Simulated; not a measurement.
# A ladder of settings on random hcp alloy of Ti and Zr (64 atoms)

Aim: see how far forces, energy and pressure of random hcp alloy of Ti and Zr (64 atoms) move when the settings change, and what each change costs. A setting counts as converged where the r.m.s. difference of forces stays under 1 % of the r.m.s. force.

Method: Kohn-Sham DFT, PBE, PAW (set soft_2), plane waves.

## Step 1: The starting structure

The cell holds 64 atoms: 13 Ti and 51 Zr. Its edges and angles: a = 12.700 Å, b = 12.700 Å, c = 10.106 Å, α = 90.0°, β = 90.0°, γ = 120.0°. It derives from Ti (hcp) and Zr, repeated 4×4×2. Hcp Ti, 4 x 4 x 2 conventional cells, 51 of 64 Ti sites given to Zr at random (x = 0.797), lattice by Vegard's rule (a = 3.175 Å, c = 5.053 Å); every coordinate displaced by a Gaussian of 0.05 Å.

What the set-up can't give: The host structure and its lattice constant were typed by rule, without a check against the phase diagram.

## Step 2: Plane-wave single point

The first run fixes the reference, at a cutoff of 420 eV.

input.yaml reads:

```yaml
crystal:
  lattice:
    - [12.6996, 0.0, 0.0]
    - [-6.3498, 10.99818, 0.0]
    - [0.0, 0.0, 10.106]
  atoms:
    - { symbol: Ti, position: [0.00291, 0.00241, 0.00044] }
    - { symbol: Zr, position: [0.08002, 0.16477, 0.23621] }
    - { symbol: Zr, position: [0.00555, 0.0045, 0.50031] }
    - { symbol: Ti, position: [0.07653, 0.16876, 0.74828] }
    - { symbol: Zr, position: [0.99712, 0.24669, 0.99811] }
    - { symbol: Zr, position: [0.07585, 0.41113, 0.24511] }
    - { symbol: Zr, position: [0.00032, 0.25454, 0.48987] }
    - { symbol: Zr, position: [0.08466, 0.41303, 0.74852] }
    - { symbol: Zr, position: [0.99365, 0.49145, 0.9946] }
    - { symbol: Zr, position: [0.08366, 0.66893, 0.24831] }
    - { symbol: Zr, position: [0.00287, 0.50154, 0.51164] }
    - { symbol: Zr, position: [0.07752, 0.66626, 0.75179] }
    - { symbol: Zr, position: [0.00488, 0.74845, 0.00281] }
    - { symbol: Zr, position: [0.08755, 0.91749, 0.25613] }
    - { symbol: Zr, position: [0.009, 0.74681, 0.50816] }
    - { symbol: Zr, position: [0.08338, 0.9072, 0.75221] }
    - { symbol: Zr, position: [0.25653, 0.0019, 0.99854] }
    - { symbol: Zr, position: [0.33587, 0.16866, 0.25234] }
    - { symbol: Zr, position: [0.24808, 0.00041, 0.49933] }
    - { symbol: Ti, position: [0.33642, 0.17399, 0.75091] }
    - { symbol: Ti, position: [0.24811, 0.25981, 0.00202] }
    - { symbol: Zr, position: [0.33574, 0.42487, 0.24716] }
    - { symbol: Ti, position: [0.2465, 0.24955, 0.50248] }
    - { symbol: Ti, position: [0.32206, 0.40682, 0.7542] }
    - { symbol: Ti, position: [0.25226, 0.51093, 0.9994] }
    - { symbol: Zr, position: [0.32835, 0.65928, 0.25655] }
    - { symbol: Ti, position: [0.25593, 0.50053, 0.49678] }
    - { symbol: Zr, position: [0.32635, 0.66192, 0.74896] }
    - { symbol: Zr, position: [0.25871, 0.75814, 0.00076] }
    - { symbol: Zr, position: [0.33732, 0.91909, 0.24988] }
    - { symbol: Zr, position: [0.24579, 0.74893, 0.50196] }
    - { symbol: Ti, position: [0.33384, 0.92486, 0.74308] }
    - { symbol: Zr, position: [0.50134, 0.00582, 0.99292] }
    - { symbol: Zr, position: [0.58811, 0.16867, 0.26153] }
    - { symbol: Zr, position: [0.49688, 0.00572, 0.5009] }
    - { symbol: Zr, position: [0.58994, 0.16947, 0.74731] }
    - { symbol: Zr, position: [0.50045, 0.25221, 9.0e-05] }
    - { symbol: Zr, position: [0.58038, 0.41265, 0.2457] }
    - { symbol: Zr, position: [0.49677, 0.24992, 0.50095] }
    - { symbol: Ti, position: [0.58324, 0.41563, 0.74691] }
    - { symbol: Zr, position: [0.50675, 0.50646, 0.00599] }
    - { symbol: Zr, position: [0.57885, 0.66494, 0.24607] }
    - { symbol: Zr, position: [0.5089, 0.50352, 0.49922] }
    - { symbol: Zr, position: [0.5856, 0.66777, 0.75205] }
    - { symbol: Zr, position: [0.50026, 0.74438, 0.99945] }
    - { symbol: Zr, position: [0.58312, 0.91902, 0.24836] }
    - { symbol: Ti, position: [0.50695, 0.75446, 0.49116] }
    - { symbol: Zr, position: [0.58789, 0.9216, 0.74656] }
    - { symbol: Zr, position: [0.74519, 0.00226, 0.99376] }
    - { symbol: Zr, position: [0.83058, 0.16379, 0.24991] }
    - { symbol: Zr, position: [0.74983, 0.99766, 0.49707] }
    - { symbol: Zr, position: [0.83297, 0.16988, 0.74828] }
    - { symbol: Zr, position: [0.75162, 0.25225, 0.99165] }
    - { symbol: Zr, position: [0.82946, 0.41561, 0.2478] }
    - { symbol: Zr, position: [0.74891, 0.25143, 0.50902] }
    - { symbol: Zr, position: [0.83114, 0.41612, 0.76184] }
    - { symbol: Ti, position: [0.74627, 0.50128, 0.99744] }
    - { symbol: Zr, position: [0.84099, 0.67157, 0.25216] }
    - { symbol: Zr, position: [0.75219, 0.50714, 0.51676] }
    - { symbol: Zr, position: [0.83213, 0.66521, 0.74949] }
    - { symbol: Zr, position: [0.74096, 0.74279, 0.00367] }
    - { symbol: Zr, position: [0.83828, 0.91606, 0.24788] }
    - { symbol: Ti, position: [0.74973, 0.75316, 0.49352] }
    - { symbol: Zr, position: [0.83146, 0.9132, 0.75569] }
kpoints:
  mp_grid: { grid: [2, 2, 2] }
hamiltonian:
  xc: pbe
scf:
  occupations: { method: fermi_dirac, width: 0.1 }
output:
  forces: true
  stress: true
  populations: true
  dos:
    method: { smearing: { sigma: 0.15 } }
    de: 0.1
    projected: { site_lists: { Ti: [Ti], Zr: [Zr] } }
  eigenvalues: true
  write_density: true
  write_potential: true
  volumetric_format: npy
  elf: true
```

The run is started by

```
$ dft run input.yaml --threads 4 --pin off --max-ram 8192MiB --backend cpu --events-out ev --progress --plain --runs-dir out
```

Numbers of over 12 decimals in the logs are rounded to 6 here.

What it wrote:

```text
Engine: dft, aarch64-unknown-linux-gnu
Pseudopotentials: kind: paw
Pseudopotential: Ti, paw, valence charge 12, recommended cutoff 420 eV (normal), Ti.paw
Pseudopotential: Zr, paw, valence charge 12, recommended cutoff 420 eV (normal), Zr.paw
[... 5 lines on functional and potentials left out ...]
Crystal: 64 atoms, lattice volume = 1411.530 Å³
Basis set: ecut = 420 eV, 27609 PW (Γ), exchange–correlation on 180×180×144 points (8 copies of the dense FFT grid, shifted against one another)
Bands: 461, of which v1, the nominal top of the filled ones, is band 384 counted from 1 (383 counted from 0)
Symmetry: 1 space group operations
Space group: P1 (ITA 1), of the structure as read, at distance tolerance 1.1e-4 Å
k-points: 8
[... 5 lines on functional and potentials left out ...]
Initial density: superposition of atomic densities (neutral atoms: chi_scale 0, normalization atom), corrected by the library's trained network
Initial wavefunctions: pseudopotential atomic-orbital guess
Functional: x = pbe(κ = 0.804, μ = 0.219515), c = pbe(β = 0.066725)
SCF iter   1: F=—  HF=-245868.264697 eV  |F-HF|=—  |Δ(HF+E_count)|=         —  Δρ=8.74e-3  dr2=1.00e1  ethr=1.77e-3  ⟨swp⟩=6.6  Hψ=14266  notcnv=0
preconditioner: auto → Kerker (q_TF=auto, 2.465 Å⁻¹)  [metal: Δε(μ)=0.012 eV  Ē_g=2.440 eV  σ=0.100 eV  W_gap=0.03  n_scr=354 (ndim 8)  ℏωp=15.8 eV  f_vac=0.000  D(μ)=68.44/eV (n_scr^D=626)]
SCF iter   2: F=—  HF=-245868.055335 eV  |F-HF|=—  |Δ(HF+E_count)|=   2.09e-1  Δρ=3.71e-3  dr2=1.79e0  ethr=1.31e-3  ⟨swp⟩=1.0  Hψ=4248  notcnv=0
SCF iter   3: F=—  HF=-245868.012515 eV  |F-HF|=—  |Δ(HF+E_count)|=   4.28e-2  Δρ=7.21e-4  dr2=1.06e-2  ethr=2.33e-4  ⟨swp⟩=1.0  Hψ=3688  notcnv=0
SCF iter   4: F=—  HF=-245868.013709 eV  |F-HF|=—  |Δ(HF+E_count)|=   1.19e-3  Δρ=1.90e-4  dr2=7.23e-4  ethr=1.39e-6  ⟨swp⟩=2.8  Hψ=7447  notcnv=0
SCF iter   5: F=—  HF=-245868.013635 eV  |F-HF|=—  |Δ(HF+E_count)|=   7.31e-5  Δρ=5.14e-5  dr2=5.51e-5  ethr=9.42e-8  ⟨swp⟩=2.4  Hψ=4585  notcnv=0
SCF iter   6: F=—  HF=-245868.011349 eV  |F-HF|=—  |Δ(HF+E_count)|=   2.29e-3  Δρ=1.47e-5  dr2=4.27e-6  ethr=7.18e-9  ⟨swp⟩=2.6  Hψ=4678  notcnv=0
SCF iter   7: F=—  HF=-245868.011349 eV  |F-HF|=—  |Δ(HF+E_count)|=   2.72e-7  Δρ=3.33e-6  dr2=4.66e-7  ethr=5.56e-10  ⟨swp⟩=2.8  Hψ=5300  notcnv=0
SCF iter   8: F=-245868.011349 eV  HF=-245868.011349 eV  |F-HF|=1.04e-8  |Δ(HF+E_count)|=   1.60e-7  Δρ=7.73e-7  dr2=1.55e-8  ethr=1.30e-11  ⟨swp⟩=11.2  Hψ=27568  notcnv=0
SCF 1 converged in 8 iterations: F = -245868.011349 eV  dr2 = 1.55e-8
  greatest PAW one-centre occupation: 0.999 electrons in one spin orbital (limit 2), on the Ti atom at site 56 (counted from 0), in its partial waves of l = 0
SCF converged after 8 iterations
Free energy (F): -245868.011349 eV
Harris-Foulkes:  -245868.011349 eV  (|F-HF|=1.04e-8)
Internal energy: -245865.663974 eV  (E = F + TS)
E sigma→0 (E₀):  -245866.837661 eV
Entropy (-TS):   -2.347376 eV (-36.678 meV/atom)
Fermi energy:    13.870411 eV
--- Per-component energies (eV) ---
  E_band       = -6958.919883
  E_kinetic    = 20520.649839
  E_local      = -43133.589785  (includes V_loc(G=0)·N_el)
  E_nonlocal   = 4223.122863
  E_hartree    = 14537.412726
  E_xc         = -9505.502423
  E_vxc        = -11314.426440  (∫ρ·V_xc dr)
  E_paw        = -164279.819452  (= ΣΔE_a)
  E_vpaw       = -6329.505817  (= ΣTr[D̂ρ^β])
  E_aug_tail   = 0.002845  (compensation charges beyond the density's cutoff)
  E_ewald      = -68227.940588
  E_smearing   = -2.347376  (= −TS)
  E_closure    = -0.000000  (closes the sum)
  Σ components = -245868.011349   (vs F -245868.011349, Δ=0.00e0)
--- Forces (eV/Å), atoms counted from 1 ---
  atom   1  Ti     0.21008972     0.00256632    -0.30038681
  atom   2  Zr     0.59005033     0.02510815     0.52668242
  atom   3  Zr    -0.27235724    -0.17020628     0.31533938
  atom   4  Ti     0.83746601    -0.12506330    -0.01056436
  atom   5  Zr     0.60503131    -0.06880008    -0.55711159
  atom   6  Zr     0.49710465     0.64488071     0.02176396
  atom   7  Zr     0.81836790    -0.20100892     0.66343063
  atom   8  Zr     0.60703844    -0.00314803    -0.00410584
  atom   9  Zr     0.31304528     0.87706822     0.59546999
  atom  10  Zr     0.30828105    -0.39333386     0.08089945
  atom  11  Zr     0.17717439    -0.09677109    -0.78159440
  atom  12  Zr     0.73207538    -0.00758404     0.51933961
  atom  13  Zr    -0.89316793     0.03883019     0.00567948
  atom  14  Zr    -0.25382192     0.07783052    -0.62898344
[...]
atom  63  Ti     0.10790122     0.16022879     0.29620426
  atom  64  Zr     0.35991447     0.32065315    -0.25516597
  max |Σ_I F_I| component: 9.81e-6 eV/Å
--- Stress (GPa, compression-positive) ---
        1.065102      -0.015010       0.037658
       -0.015010       1.386525       0.011778
        0.037658       0.011778       1.747611
  P = ⅓ Tr σ = 1.3997 GPa (13.997 kbar)
--- Band table (eV; the first three rows and the last of 8) ---
  k-point 0: bands = ["-43.2309", "-43.2097", "-43.1849", "-43.1782", [... 445 levels ...], "15.1226", "15.1376", "15.1566", "15.1836", "15.1903", "15.2142", "15.2242", "15.2399", "15.2573", "15.2759", "15.2951", "15.3172"]
[...]
--- Löwdin populations: 64 sites ---
  site symbol       q [e]
     0     Ti     11.6096
     1     Zr     12.0195
     2     Zr     11.9955
[...]
63     Zr     11.9994
  spilling = 0.006556 (of n_electrons = 768.000000)
```

Elapsed: 5.2 min, on 4 threads of Arm Neoverse V2, shared host; peak memory 5.5 GiB; 20 min of CPU time.

The column dr2 measures how far the density is from self-consistency, as an energy; F and HF (Harris–Foulkes) agree once it is small.

The program notes that it cut back its work space to fit the memory limit.

Read from the output:

```yaml
free_energy: -245868.0113 eV
free_energy_per_atom: -3841.6877 eV/atom
scf_cycles: 8
pressure: 1.4 GPa
r_m_s_force_component: 0.4563 eV/Å
longest_force: 1.593 eV/Å
fermi_energy: 13.87 eV
levels_partly_filled_by_over_2_per_cent: 253
spilling_of_the_projection: 0.006556
```

The r.m.s. force component of 0.46 eV/Å and the pressure of 1.4 GPa set the scale for the differences below.

## Step 3: Support functions low

With localised support functions most steps grow linearly with size, though the diagonalisation grows faster unless the density matrix is cut; this run measures error and cost at this size. The level low gives here a grid of 60×60×48 points and a radius of 4.20 Å.

This step: Kohn-Sham DFT, PBE, PAW (set soft_2), localised support functions (low).

input.yaml, the sections that differ from step 2:

```yaml
scf:
  occupations: { method: fermi_dirac, width: 0.1 }
  eigensolver: { kind: { support_functions: { accuracy: low } } }
  max_iter: 150
output:
  forces: true
  stress: true
# crystal, kpoints, hamiltonian: as in step 2
```

What it wrote:

```text
Warning: scf.eigensolver.kind.support_functions: disabling space-group detection — the functions' gradient is summed over unrotated k-points, so no spatial operation reduces the k-mesh or symmetrises the density; time reversal is kept, so that k and −k are solved as one point where they differ and the mesh holds both, and exact exchange and, on two spinor components, a DFT+U term hold to it where the run has them: [...]
settings of this run that can trade accuracy for cost: scf.eigensolver.kind.support_functions; scf.eigensolver.kind.support_functions.accuracy: low [...]
[...]
Crystal: 64 atoms, lattice volume = 1411.530 Å³
Basis set: ecut = 420 eV, 27609 PW (Γ), exchange–correlation on 180×180×144 points (8 copies of the dense FFT grid, shifted against one another)
Bands: 461, of which v1, the nominal top of the filled ones, is band 384 counted from 1 (383 counted from 0)
Symmetry: 1 space group operations
k-points: 8
[...]
Eigensolver: Support functions (low, 60×60×48 points, laid for a spacing of at most 0.228497 Å, radius 4.195250 Å, 1 species' potentials softened for the grid, 2 wholly corrected for its errors in the mean over positions, 2 with the egg-box correction, energy correction by stochastic trace)
[...]
SCF iter   1: F=—  HF=-245889.797190 eV  |F-HF|=—  |Δ(HF+E_count)|=         —  Δρ=8.25e-2  dr2=7.78e2  ethr=1.00e-1
[...]
SCF iter   8: F=—  HF=-245867.964172 eV  |F-HF|=—  |Δ(HF+E_count)|=   1.03e-2  Δρ=3.90e-5  dr2=2.64e-5  ethr=8.90e-8  κ⁻¹=9.7e-8(r=6)
SCF iter   9: F=-245867.971487 eV  HF=-245867.971492 eV  |F-HF|=5.25e-6  |Δ(HF+E_count)|=   7.32e-3  Δρ=1.87e-5  dr2=7.61e-6  ethr=3.43e-9
SCF 1 converged in 9 iterations: F = -245868.032646 eV  dr2 = 7.61e-6
[...]
SCF converged after 9 iterations
Stability not checked: this state was not tested for a lower state beside it, because the mixer in use, unlike msr1, does not test its closes by its own steps (another_mixer; see scf.mixing.algorithm and scf.lower_state_search)
Free energy (F): -245868.032646 eV
[...]
Internal energy: -245865.693315 eV  (E = F + TS)
E sigma→0 (E₀):  -245866.862981 eV
Entropy (-TS):   -2.339331 eV (-36.552 meV/atom)
Fermi energy:    13.871466 eV
[...]
Σ components = -245868.032646   (vs F -245868.032646, Δ=0.00e0)
--- Forces (eV/Å), atoms counted from 1 ---
  atom   1  Ti     0.20951173     0.00232116    -0.30106130
  atom   2  Zr     0.58588293     0.02454808     0.52455754
  atom   3  Zr    -0.27134163    -0.17064098     0.31243839
  atom   4  Ti     0.83599405    -0.12325924    -0.00961062
[...]
atom  64  Zr     0.35884725     0.31872336    -0.25363416
  max |Σ_I F_I| component: 1.25e-2 eV/Å
--- Stress (GPa, compression-positive) ---
        1.072343      -0.013668       0.037578
       -0.013668       1.397302       0.011552
        0.037578       0.011552       1.750463
  P = ⅓ Tr σ = 1.4067 GPa (14.067 kbar)
--- Band table (eV; the first three rows and the last of 8) ---
[...]
guard bands above this table: 18 of the run's 461 bands (output.publish_guard_bands: true publishes all)
[...]
```

It took 2.8 min on 4 threads; peak memory 3.7 GiB; 11 min of CPU time.

The program notes that the band table was not solved further than the SCF left it and it switched symmetry off.

Keys that differ from the reference: support_functions.accuracy = "low" and scf.max_iter = 150.

Forces differ from the reference by 2.3 meV/Å r.m.s., 0.50 % of their size, within a tolerance of 1 %; the energy by -0.33 meV/atom.

## Step 4: Functional RPBE

This functional strengthens the gradient correction of exchange, which tends to weaken binding against PBE.

This step: Kohn-Sham DFT, RPBE, PAW (set soft_2), plane waves.

input.yaml, the sections that differ from step 3:

```yaml
hamiltonian:
  xc: rpbe
scf:
  occupations: { method: fermi_dirac, width: 0.1 }
output:
  forces: true
  stress: true
  populations: true
  dos:
    method: { smearing: { sigma: 0.15 } }
    de: 0.1
    projected: { site_lists: { Ti: [Ti], Zr: [Zr] } }
  eigenvalues: true
# crystal, kpoints: as in step 3
```

What it wrote:

```text
[...]
Crystal: 64 atoms, lattice volume = 1411.530 Å³
Basis set: ecut = 420 eV, 27609 PW (Γ), exchange–correlation on 180×180×144 points (8 copies of the dense FFT grid, shifted against one another)
Bands: 461, of which v1, the nominal top of the filled ones, is band 384 counted from 1 (383 counted from 0)
Symmetry: 1 space group operations
[...]
k-points: 8
[...]
SCF iter   1: F=—  HF=-246273.202035 eV  |F-HF|=—  |Δ(HF+E_count)|=         —  Δρ=9.32e-3  dr2=1.17e1  ethr=1.77e-3  ⟨swp⟩=6.6  Hψ=14367  notcnv=0
[...]
SCF iter   7: F=—  HF=-246272.938252 eV  |F-HF|=—  |Δ(HF+E_count)|=   2.88e-7  Δρ=3.75e-6  dr2=7.49e-7  ethr=6.45e-10  ⟨swp⟩=2.9  Hψ=6666  notcnv=0
SCF iter   8: F=-246272.938252 eV  HF=-246272.938252 eV  |F-HF|=1.55e-8  |Δ(HF+E_count)|=   1.90e-7  Δρ=8.97e-7  dr2=2.20e-8  ethr=1.30e-11  ⟨swp⟩=7.0  Hψ=12938  notcnv=0
SCF 1 converged in 8 iterations: F = -246272.938252 eV  dr2 = 2.20e-8
[...]
SCF converged after 8 iterations
Free energy (F): -246272.938252 eV
[...]
Internal energy: -246270.627761 eV  (E = F + TS)
E sigma→0 (E₀):  -246271.783007 eV
Entropy (-TS):   -2.310491 eV (-36.101 meV/atom)
Fermi energy:    13.962893 eV
[...]
Σ components = -246272.938252   (vs F -246272.938252, Δ=0.00e0)
--- Forces (eV/Å), atoms counted from 1 ---
  atom   1  Ti     0.21914563    -0.00911214    -0.31265098
  atom   2  Zr     0.60178045     0.02952199     0.55630849
  atom   3  Zr    -0.28339758    -0.18575037     0.31878452
  atom   4  Ti     0.86677972    -0.14568884    -0.01051318
[...]
atom  64  Zr     0.36562539     0.32756952    -0.26267571
  max |Σ_I F_I| component: 1.07e-5 eV/Å
--- Stress (GPa, compression-positive) ---
        3.419787      -0.016790       0.035696
       -0.016790       3.756995       0.011484
        0.035696       0.011484       4.107924
  P = ⅓ Tr σ = 3.7616 GPa (37.616 kbar)
--- Band table (eV; the first three rows and the last of 8) ---
[...]
--- Löwdin populations: 64 sites ---
  site symbol       q [e]
     0     Ti     11.6015
     1     Zr     12.0198
     2     Zr     11.9955
[...]
63     Zr     11.9995
  spilling = 0.006685 (of n_electrons = 768.000000)
```

The job ended after 5 min (4 threads; peak memory 5.5 GiB; 19 min of CPU time).

Forces differ from the reference by 13 meV/Å r.m.s., 2.9 % of their size; the pressure by +2.4 GPa.

(Part 1 of 2 ends here.)

[Logs are printed without paths, hosts, clocks, repeated set-up lines and the standing remarks that a program may print on its own settings, such as how far it seeks lower states.]

[Hosts, paths, dates, database ids (printed as entryN), source tags and the programs' standing remarks are cut or masked in the printed files.]
